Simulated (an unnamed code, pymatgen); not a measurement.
# What does AlAsS₄ look like in a diffractometer?

Space group I-4m2 (no. 119), a = 4.8411 Å, c = 10.2156 Å.

```
site  atom    x    y       z
  2a    As    0    0       0
  4f     S    0  1/2  0.0260
  4e     S  1/2  1/2  0.2702
  2c    Al    0  1/2     1/4
```

The structure is made up (other elements in a known structure type) and was relaxed with DFT (PBEsol) in that symmetry; it need not be stable.

Q: Which lines appear with X-rays of λ = 0.6199 Å between 2° and 25°, and how strong are they (lines of intensity 2 or more; isotropic B of 0.63 Å² (As), 1.02 Å² (S) and 0.82 Å² (Al))?

```csv
2θ (°),d (Å),I,hkl
6.958,5.1078,8.9,002
8.126,4.3747,100.0,101
10.390,3.4232,7.6,110
12.779,2.7852,10.0,103
13.942,2.5539,31.8,004
14.714,2.4206,65.7,200
16.292,2.1874,4.5,202
16.830,2.1180,28.8,211
17.418,2.0470,4.7,114
18.955,1.8824,21.0,105
19.535,1.8270,6.5,213
20.323,1.7568,39.5,204
20.866,1.7116,21.8,220
22.426,1.5939,5.9,301
24.079,1.4859,19.2,215
```

The strongest lines are 101 at 8.13°, 200 at 14.71° and 204 at 20.32°. Calculated with pymatgen: kinematic powder X-ray diffraction, neutral independent atoms without anomalous dispersion, Lorentz-polarisation factor of an unpolarised beam without monochromator.

Intensity goes as |F|² × multiplicity × Lorentz-polarisation factor, with F = Σ f exp(−B s²) × Σ exp 2πi(hx + ky + lz) over the elements, s = sin θ/λ (f in electrons):

| hkl | s (Å⁻¹) | As: f·T × phase sum | S: f·T × phase sum | Al: f·T × phase sum | abs F | m | LP | I |
| --- | --- | --- | --- | --- | --- | --- | --- | --- |
| 101 | 0.114 | 29.61 × (2.00) | 13.54 × (0.51+0.65i) | 10.76 × (0.00+2.00i) | 72.7 | 8 | 395.4 | 100.0 |
| 002 | 0.098 | 30.37 × (2.00) | 14.10 × (-0.08) | 11.19 × (-2.00) | 37.2 | 2 | 540.1 | 8.9 |
| 105 | 0.266 | 22.80 × (2.00) | 8.96 × (2.38+2.92i) | 7.78 × (0.00+2.00i) | 78.8 | 8 | 70.8 | 21.0 |

For 101, |F| is 38 % of what all atoms in phase would give; for 002 it is 19 %.

Q: Which lines appear with neutrons of λ = 2.52 Å between 5° and 90°, and how strong are they (lines of intensity 2 or more; isotropic B of 1.07 Å² (As), 1.32 Å² (S) and 1.4 Å² (Al))?

| 2θ (°) | d (Å) | I | hkl |
| --- | --- | --- | --- |
| 28.562 | 5.1078 | 4.3 | 002 |
| 33.479 | 4.3747 | 99.4 | 101 |
| 43.194 | 3.4232 | 4.2 | 110 |
| 53.794 | 2.7852 | 11.8 | 103 |
| 59.124 | 2.5539 | 45.9 | 004 |
| 62.737 | 2.4206 | 100.0 | 200 |
| 70.344 | 2.1874 | 3.5 | 202 |
| 73.012 | 2.1180 | 50.2 | 211 |
| 75.982 | 2.0470 | 4.4 | 114 |
| 84.038 | 1.8824 | 44.5 | 105 |
| 87.205 | 1.8270 | 11.5 | 213 |

The strongest lines are 200 at 62.74°, 101 at 33.48° and 211 at 73.01°. These are simulated lines (pymatgen; kinematic powder neutron diffraction, constant wavelength, bound coherent scattering lengths of natural elements, Lorentz factor 1/(sin² θ cos θ), nuclear scattering alone).

Scattering powers: As Z = 33, b = 6.58 fm, S Z = 16, b = 2.847 fm and Al Z = 13, b = 3.449 fm.

What the underlying runs cost (AlAsS4), all on 4 threads of Intel Xeon Platinum 8581C at 2.10GHz (Emerald Rapids), shared host:

| program | run | level | atoms | k-mesh | cutoff | wall time |
| --- | --- | --- | --- | --- | --- | --- |
| pymatgen | X-ray powder pattern | – | – | – | – | 1.2 s |
| pymatgen | neutron powder pattern | – | – | – | – | 1.1 s |
| unnamed code | cell relaxation | PBEsol | 6 | 8×8×8 | 420 eV | 28 s |

[Logs are printed without paths, hosts, clocks, repeated set-up lines and the standing remarks that a program may print on its own settings, such as how far it seeks lower states.]

[A formula made up here can match a known compound.]
